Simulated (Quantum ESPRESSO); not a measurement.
# HfO2, fluorite type, strained in the (001) plane, stepped through biaxial strain in the plane, part 2 of 5

Aim: how the results for HfO2, fluorite type, strained in the (001) plane change with biaxial strain in the plane.

Quantum ESPRESSO 7.5; plane-wave DFT, PBE, JTH PAW pseudopotentials.

So far. Step 2 (Variable-cell relaxation of the reference):  The last row is no step: it is a fresh SCF in the final cell with a new plane-wave basis, +1 meV from the row before.

**3. Relaxing cell and ions, -4 %**

What the set-up leaves free in this member is relaxed.

Contents of m0.relax.in:

```
&control
  prefix = 'm0.relax'
  outdir = './out'
  pseudo_dir = './pseudo'
  nstep = 40
  forc_conv_thr = 0.001
  calculation = 'vc-relax'
/
&system
  ibrav = 0
  nat = 6
  ntyp = 2
  ecutwfc = 56
  ecutrho = 448
  occupations = 'fixed'
/
&electrons
  conv_thr = 1e-10
  mixing_beta = 0.6
  electron_maxstep = 120
/
&ions
/
&cell
  cell_dofree = 'z'
  press_conv_thr = 0.3
/
ATOMIC_SPECIES
  Hf  178.4900  Hf.GGA_PBE-JTH.UPF
  O   15.9990  O.GGA_PBE-JTH.UPF
CELL_PARAMETERS angstrom
  3.43943698656000 0.00000000000000 0.00000000000000
  0.00000000000000 3.43943698656000 0.00000000000000
  0.00000000000000 0.00000000000000 5.06677199900000
ATOMIC_POSITIONS crystal
  Hf  0.000000000000 0.000000000000 0.000000000000
  O   0.500000000000 0.000000000000 0.250000100900
  O   0.000000000000 0.500000000000 0.250000100900
  Hf  0.500000000000 0.500000000000 0.500000000000
  O   0.500000000000 0.000000000000 0.749999899100
  O   0.000000000000 0.500000000000 0.749999899100
K_POINTS automatic
  8 8 6 0 0 0
```

Run with:

```sh
$ OMP_NUM_THREADS=1 mpirun -n 4 pw.x -nk 4 -in m0.relax.in > m0.relax.out
```

Log:

```text
[banner, memory and clock lines left out]
Program PWSCF v.7.5 starts
[citation notice left out]

[...]
Message from routine setup:
[...]
bravais-lattice index     =            0
     lattice parameter (alat)  =       6.4996  a.u.
     unit-cell volume          =     404.4852 (a.u.)^3
     number of atoms/cell      =            6
     number of atomic types    =            2
     number of electrons       =        48.00
     number of Kohn-Sham states=           24
     kinetic-energy cutoff     =      56.0000  Ry
     charge density cutoff     =     448.0000  Ry
     scf convergence threshold =      1.0E-10
     mixing beta               =       0.6000
     number of iterations used =            8  plain     mixing
     energy convergence thresh.=      1.0E-04
     force convergence thresh. =      1.0E-03
     press convergence thresh. =      3.0E-01
     Exchange-correlation= SLA PW PBX PBC
                           (   1   4   3   4   0   0   0)
     nstep                     =           40

[...]
PseudoPot. # 1 for Hf read from file:
     ./pseudo/Hf.GGA_PBE-JTH.UPF
     Pseudo is Projector augmented-wave + core cor, Zval = 12.0
     Generated using ATOMPAW code
     Shape of augmentation charge: SINC**2
     Using radial grid of 1119 points,  6 beta functions with:
                l(1) =   0
                l(2) =   0
                l(3) =   1
                l(4) =   1
                l(5) =   2
                l(6) =   2
     Q(r) pseudized with 0 coefficients

     PseudoPot. # 2 for O  read from file:
     ./pseudo/O.GGA_PBE-JTH.UPF
     Pseudo is Projector augmented-wave + core cor, Zval =  6.0
     Generated using ATOMPAW code
     Shape of augmentation charge: SINC**2
     Using radial grid of  943 points,  4 beta functions with:
                l(1) =   0
                l(2) =   0
                l(3) =   1
                l(4) =   1
     Q(r) pseudized with 0 coefficients

     atomic species   valence    mass     pseudopotential
     Hf               12.00   178.49000     Hf( 1.00)
     O                 6.00    15.99900     O ( 1.00)

     16 Sym. Ops., with inversion, found

[...]
number of k points=    60
[...]
Dense  grid:    64641 G-vectors     FFT dimensions: (  45,  45,  72)

     Smooth grid:    22953 G-vectors     FFT dimensions: (  32,  32,  45)

     Initial potential from superposition of free atoms

     starting charge      47.9961, renormalised to      48.0000
     Starting wfcs are   68 randomized atomic wfcs
     Checking if some PAW data can be deallocated...

     per-process dynamical memory:    66.6 Mb

     Self-consistent Calculation

     iteration #  1     ecut=    56.00 Ry     beta= 0.60
     Davidson diagonalization with overlap
     ethr =  1.00E-02,  avg # of iterations =  1.0

     total energy              =   -1559.10304409 Ry
     estimated scf accuracy    <       2.11973322 Ry

     iteration #  2     ecut=    56.00 Ry     beta= 0.60
[...]
total energy              =   -1559.79681512 Ry
     estimated scf accuracy    <       1.20333059 Ry

     iteration #  3     ecut=    56.00 Ry     beta= 0.60
[...]
total energy              =   -1559.98636354 Ry
     estimated scf accuracy    <       0.02548443 Ry

     iteration #  4     ecut=    56.00 Ry     beta= 0.60
[...]
total energy              =   -1560.01626725 Ry
     estimated scf accuracy    <       0.06588174 Ry

     iteration #  5     ecut=    56.00 Ry     beta= 0.60
[...]
total energy              =   -1560.00640648 Ry
     estimated scf accuracy    <       0.02557504 Ry

     iteration #  6     ecut=    56.00 Ry     beta= 0.60
[...]
total energy              =   -1560.01200501 Ry
     estimated scf accuracy    <       0.00011720 Ry

[...]
iteration #  9     ecut=    56.00 Ry     beta= 0.60
[...]
total energy              =   -1560.01226512 Ry
     estimated scf accuracy    <       0.00000476 Ry

     iteration # 10     ecut=    56.00 Ry     beta= 0.60
[...]
total energy              =   -1560.01226559 Ry
     estimated scf accuracy    <       0.00000076 Ry

     iteration # 11     ecut=    56.00 Ry     beta= 0.60
[...]
total energy              =   -1560.01226583 Ry
     estimated scf accuracy    <          5.8E-09 Ry

     iteration # 12     ecut=    56.00 Ry     beta= 0.60
[...]
End of self-consistent calculation

          k = 0.0000 0.0000 0.0000 (  2871 PWs)   bands (ev):

   -46.5753 -46.5481 -15.7672 -15.2632 -15.2632 -15.1032 -15.1032 -15.0813
    -5.0767  -2.9847  -2.5365  -1.6104   7.1488   8.2928   8.2928   8.3411
    10.5458  10.5458  12.6524  12.6524  13.1594  13.7313  13.7313  13.8841

          k = 0.0000 0.0000 0.1131 (  2855 PWs)   bands (ev):

   -46.5735 -46.5499 -15.7264 -15.2526 -15.2526 -15.1334 -15.1141 -15.1141
    -4.9240  -2.9095  -2.7361  -1.7258   7.4648   8.3877   8.3877   8.6452
    10.2554  10.2554  12.4859  12.8994  12.8994  13.3430  13.7429  13.7429

[...]
highest occupied level (ev):    14.3579

!    total energy              =   -1560.01226584 Ry
     total all-electron energy =     -1560.012266 Ry
     estimated scf accuracy    <          4.2E-11 Ry

     The total energy is the sum of the following terms:
     one-electron contribution =     -34.82221038 Ry
     hartree contribution      =      50.32634891 Ry
     xc contribution           =     -82.19837102 Ry
     ewald contribution        =    -279.02305907 Ry
     one-center paw contrib.   =   -1214.29497428 Ry

     convergence has been achieved in  12 iterations

     Forces acting on atoms (cartesian axes, Ry/au):

     atom    1 type  1   force =     0.00000000    0.00000000    0.00000000
     atom    2 type  2   force =     0.00000000    0.00000000   -0.00000139
     atom    3 type  2   force =     0.00000000    0.00000000   -0.00000139
     atom    4 type  1   force =     0.00000000    0.00000000    0.00000000
     atom    5 type  2   force =     0.00000000    0.00000000    0.00000139
     atom    6 type  2   force =     0.00000000    0.00000000    0.00000139

     Total force =     0.000003     Total SCF correction =     0.000009
     SCF correction compared to forces is large: reduce conv_thr to get better values

     Computing stress (Cartesian axis) and pressure

          total   stress  (Ry/bohr**3)                   (kbar)     P=      243.24
   0.00213914   0.00000000   0.00000000          314.68        0.00        0.00
   0.00000000   0.00213914   0.00000000            0.00      314.68        0.00
   0.00000000   0.00000000   0.00068235            0.00        0.00      100.38

     BFGS Geometry Optimization
     Energy error            =      4.6E-03 Ry
     Gradient error          =      1.4E-06 Ry/Bohr
     Cell gradient error     =      1.0E+02 kbar

     number of scf cycles    =   1
     number of bfgs steps    =   0

     enthalpy           new  =   -1560.0122658404 Ry

     new trust radius        =       0.0686167490 bohr
     new conv_thr            =            1.0E-10 Ry

     new unit-cell volume =    411.38528 a.u.^3 (    60.96101 Ang^3 )
     density =     11.46712 g/cm^3

CELL_PARAMETERS (angstrom)
   3.439436987   0.000000000   0.000000000
   0.000000000   3.439436987   0.000000000
   0.000000000   0.000000000   5.153205114

ATOMIC_POSITIONS (crystal)
Hf               0.0000000000        0.0000000000        0.0000000000
O                0.5000000000        0.0000000000        0.2499999561
O                0.0000000000        0.5000000000        0.2499999561
Hf               0.5000000000        0.5000000000        0.5000000000
O                0.5000000000        0.0000000000        0.7500000439
O                0.0000000000        0.5000000000        0.7500000439

[...]
NEW-OLD atomic charge density approx. for the potential
     New effective cutoffs (rho, wfc):  447.43   55.98

     per-process dynamical memory:    74.1 Mb

[...]
!    total energy              =   -1560.01431304 Ry
[...]
Total force =     0.000000     Total SCF correction =     0.000003
[...]
number of bfgs steps    =   1
[...]
new trust radius        =       0.0070247330 bohr
[...]
!    total energy              =   -1560.01434244 Ry
[...]
Total force =     0.000000     Total SCF correction =     0.000000
[...]
number of bfgs steps    =   2
[...]
new trust radius        =       0.0002213961 bohr
[...]
!    total energy              =   -1560.01434248 Ry
[...]
Total force =     0.000000     Total SCF correction =     0.000000
[...]
Self-consistent Calculation

     iteration #  1     ecut=    56.00 Ry     beta= 0.60
     Davidson diagonalization with overlap
     ethr =  1.00E-06,  avg # of iterations =  7.1

     total energy              =   -1559.16199256 Ry
     estimated scf accuracy    <       2.05492535 Ry

[...]
iteration # 17     ecut=    56.00 Ry     beta= 0.60
[...]
End of self-consistent calculation

          k = 0.0000 0.0000 0.0000 (  2887 PWs)   bands (ev):

   -46.9297 -46.9056 -16.0583 -15.5934 -15.5934 -15.4501 -15.4501 -15.4175
    -5.2495  -3.1205  -2.8481  -1.8470   6.9778   8.1306   8.1306   8.1877
    10.3165  10.3165  12.4728  12.4728  12.7745  13.5212  13.5439  13.5439

          k = 0.0000 0.0000 0.1114 (  2895 PWs)   bands (ev):

   -46.9280 -46.9072 -16.0199 -15.5839 -15.5839 -15.4657 -15.4598 -15.4598
    -5.1050  -3.0500  -3.0356  -1.9524   7.2798   8.2241   8.2241   8.4766
    10.0414  10.0414  12.1212  12.7061  12.7061  12.9943  13.5509  13.5509

[...]
k = 0.0000 0.2500 0.1114 (
```

Run time: 2.2 min. Hardware: 4 MPI ranks of Arm Neoverse V1, shared host; peak memory 0.59 GiB; 8.7 min of CPU time.

Step by step:

```csv
step,energy less that of the first step (eV),largest force (eV/Å),volume (Å³)
1,0.0000,0.0000,59.94
2,-0.0279,0.0000,60.96
3,-0.0283,0.0000,60.86
4,-0.0283,0.0000,60.85
5,-0.0322,0.0000,60.85
```

```csv
"conventional cell, symmetrised",before,after,change
a (Å),3.439,3.439,+0.0 %
b (Å),3.439,3.439,+0.0 %
c (Å),5.067,5.144,+1.5 %
volume (Å³/atom),9.99,10.14,+1.5 %
```

Final coordinates:

```xyz
6
Lattice="3.4394 0.0000 0.0000 0.0000 3.4394 0.0000 0.0000 0.0000 5.1440" Properties=species:S:1:pos:R:3 pbc="T T T"
Hf    0.0000    0.0000    0.0000
O     1.7197    0.0000    1.2860
O     0.0000    1.7197    1.2860
Hf    1.7197    1.7197    2.5720
O     1.7197    0.0000    3.8580
O     0.0000    1.7197    3.8580
```

 The last row is no step: it is a fresh SCF in the final cell with a new plane-wave basis, -4 meV from the row before.

This step gave:

```
free energy                    : -21225.0803 eV
valence top, on the run's zero : 14.16 eV
```

**4. SCF with pw.x, -4 %**

The self-consistent run of this member.

Contents of m0.scf.in:

```
&control
  prefix = 'm0.scf'
  outdir = './out'
  pseudo_dir = './pseudo'
  calculation = 'scf'
  tprnfor = .true.
/
&system
  ibrav = 0
  nat = 6
  ntyp = 2
  ecutwfc = 45
  ecutrho = 360
  occupations = 'fixed'
  nbnd = 28
/
&electrons
  conv_thr = 1e-09
  mixing_beta = 0.6
  electron_maxstep = 120
/
ATOMIC_SPECIES
  Hf  178.4900  Hf.GGA_PBE-JTH.UPF
  O   15.9990  O.GGA_PBE-JTH.UPF
CELL_PARAMETERS angstrom
  3.43943698700000 0.00000000000000 0.00000000000000
  0.00000000000000 3.43943698700000 0.00000000000000
  0.00000000000000 0.00000000000000 5.14400024500000
ATOMIC_POSITIONS crystal
  Hf  0.000000000000 0.000000000000 0.000000000000
  O   0.500000000000 0.000000000000 0.249999915100
  O   0.000000000000 0.500000000000 0.249999915100
  Hf  0.500000000000 0.500000000000 0.500000000000
  O   0.500000000000 0.000000000000 0.750000084900
  O   0.000000000000 0.500000000000 0.750000084900
K_POINTS automatic
  8 8 6 0 0 0
```

Run with:

```sh
$ OMP_NUM_THREADS=1 mpirun -n 4 pw.x -nk 4 -in m0.scf.in > m0.scf.out
```

Log:

```text
[banner, memory and clock lines left out]
Program PWSCF v.7.5 starts
[citation notice left out]

[...]
Message from routine setup:
[...]
bravais-lattice index     =            0
     lattice parameter (alat)  =       6.4996  a.u.
     unit-cell volume          =     410.6504 (a.u.)^3
     number of atoms/cell      =            6
     number of atomic types    =            2
     number of electrons       =        48.00
     number of Kohn-Sham states=           28
     kinetic-energy cutoff     =      45.0000  Ry
     charge density cutoff     =     360.0000  Ry
     scf convergence threshold =      1.0E-09
     mixing beta               =       0.6000
     number of iterations used =            8  plain     mixing
     Exchange-correlation= SLA PW PBX PBC
                           (   1   4   3   4   0   0   0)

[...]
PseudoPot. # 1 for Hf read from file:
     ./pseudo/Hf.GGA_PBE-JTH.UPF
     Pseudo is Projector augmented-wave + core cor, Zval = 12.0
     Generated using ATOMPAW code
     Shape of augmentation charge: SINC**2
     Using radial grid of 1119 points,  6 beta functions with:
                l(1) =   0
                l(2) =   0
                l(3) =   1
                l(4) =   1
                l(5) =   2
                l(6) =   2
     Q(r) pseudized with 0 coefficients

     PseudoPot. # 2 for O  read from file:
     ./pseudo/O.GGA_PBE-JTH.UPF
     Pseudo is Projector augmented-wave + core cor, Zval =  6.0
     Generated using ATOMPAW code
     Shape of augmentation charge: SINC**2
     Using radial grid of  943 points,  4 beta functions with:
                l(1) =   0
                l(2) =   0
                l(3) =   1
                l(4) =   1
     Q(r) pseudized with 0 coefficients

     atomic species   valence    mass     pseudopotential
     Hf               12.00   178.49000     Hf( 1.00)
     O                 6.00    15.99900     O ( 1.00)

     16 Sym. Ops., with inversion, found

[...]
number of k points=    60
[...]
Dense  grid:    47379 G-vectors     FFT dimensions: (  40,  40,  60)

     Smooth grid:    16753 G-vectors     FFT dimensions: (  27,  27,  45)

     Initial potential from superposition of free atoms

     starting charge      47.9961, renormalised to      48.0000
     Starting wfcs are   68 randomized atomic wfcs
     Checking if some PAW data can be deallocated...

     per-process dynamical memory:    49.0 Mb

     Self-consistent Calculation

     iteration #  1     ecut=    45.00 Ry     beta= 0.60
     Davidson diagonalization with overlap
     ethr =  1.00E-02,  avg # of iterations =  2.0

     total energy              =   -1559.09801077 Ry
     estimated scf accuracy    <       2.12466203 Ry

     iteration #  2     ecut=    45.00 Ry     beta= 0.60
[...]
total energy              =   -1559.70566687 Ry
     estimated scf accuracy    <       1.47759416 Ry

     iteration #  3     ecut=    45.00 Ry     beta= 0.60
[...]
total energy              =   -1560.00013119 Ry
     estimated scf accuracy    <       0.01309215 Ry

     iteration #  4     ecut=    45.00 Ry     beta= 0.60
[...]
total energy              =   -1560.00425193 Ry
     estimated scf accuracy    <       0.02440147 Ry

     iteration #  5     ecut=    45.00 Ry     beta= 0.60
[...]
total energy              =   -1560.00909235 Ry
     estimated scf accuracy    <       0.00019730 Ry

     iteration #  6     ecut=    45.00 Ry     beta= 0.60
[...]
total energy              =   -1560.00835841 Ry
     estimated scf accuracy    <       0.00530153 Ry

[...]
iteration # 10     ecut=    45.00 Ry     beta= 0.60
[...]
total energy              =   -1560.00903166 Ry
     estimated scf accuracy    <       0.00000037 Ry

     iteration # 11     ecut=    45.00 Ry     beta= 0.60
[...]
total energy              =   -1560.00903172 Ry
     estimated scf accuracy    <          3.0E-09 Ry

     iteration # 12     ecut=    45.00 Ry     beta= 0.60
[...]
total energy              =   -1560.00903172 Ry
     estimated scf accuracy    <          1.8E-09 Ry

     iteration # 13     ecut=    45.00 Ry     beta= 0.60
[...]
End of self-consistent calculation

          k = 0.0000 0.0000 0.0000 (  2093 PWs)   bands (ev):

   -46.9281 -46.9041 -16.0569 -15.5915 -15.5915 -15.4478 -15.4478 -15.4153
    -5.2508  -3.1220  -2.8493  -1.8485   6.9783   8.1310   8.1310   8.1884
    10.3171  10.3171  12.4741  12.4741  12.7754  13.5229  13.5462  13.5462
    17.4671  17.8529  18.2769  20.4416

          k = 0.0000 0.0000 0.1114 (  2097 PWs)   bands (ev):

   -46.9265 -46.9057 -16.0183 -15.5819 -15.5819 -15.4638 -15.4576 -15.4576
    -5.1063  -3.0515  -3.0368  -1.9540   7.2802   8.2244   8.2244   8.4772
    10.0421  10.0421  12.1223  12.7075  12.7075  12.9959  13.5530  13.5530
    17.8445  17.9708  18.3617  19.6805

[...]
highest occupied, lowest unoccupied level (ev):    14.1594   17.4671

!    total energy              =   -1560.00903172 Ry
     total all-electron energy =     -1560.009032 Ry
     estimated scf accuracy    <          6.2E-11 Ry

     The total energy is the sum of the following terms:
     one-electron contribution =     -36.71281163 Ry
     hartree contribution      =      50.76896701 Ry
     xc contribution           =     -82.11252512 Ry
     ewald contribution        =    -277.65461712 Ry
     one-center paw contrib.   =   -1214.29804487 Ry

     convergence has been achieved in  13 iterations

     Forces acting on atoms (cartesian axes, Ry/au):

     atom    1 type  1   force =     0.00000000    0.00000000    0.00000000
     atom    2 type  2   force =     0.00000000    0.00000000    0.00000050
     atom    3 type  2   force =     0.00000000    0.00000000    0.00000050
     atom    4 type  1   force =     0.00000000    0.00000000    0.00000000
     atom    5 type  2   force =     0.00000000    0.00000000   -0.00000050
     atom    6 type  2   force =     0.00000000    0.00000000   -0.00000050

     Total force =     0.000001     Total SCF correction =     0.000000

[...]
```

Run time: 29 s. Hardware: 4 MPI ranks; peak memory 0.44 GiB; 1.9 min of CPU time.

Numbers from this step:

```
free energy                          : -21225.0042 eV
conduction bottom, on the run's zero : 17.47 eV
gap by band count                    : 3.308 eV
```

[end of part 2 of 5]

[Logs are printed without paths, hosts, clocks, repeated set-up lines and the standing remarks that a program may print on its own settings, such as how far it seeks lower states.]

[Hosts, paths, dates, database ids (printed as entryN), source tags and the programs' standing remarks are cut or masked in the printed files.]

[Maps of the electrostatic potential energy from the unnamed code leave out the sawtooth potential of an applied field or a dipole correction, so their vacuum need not be flat; planar profiles and work functions include it.]
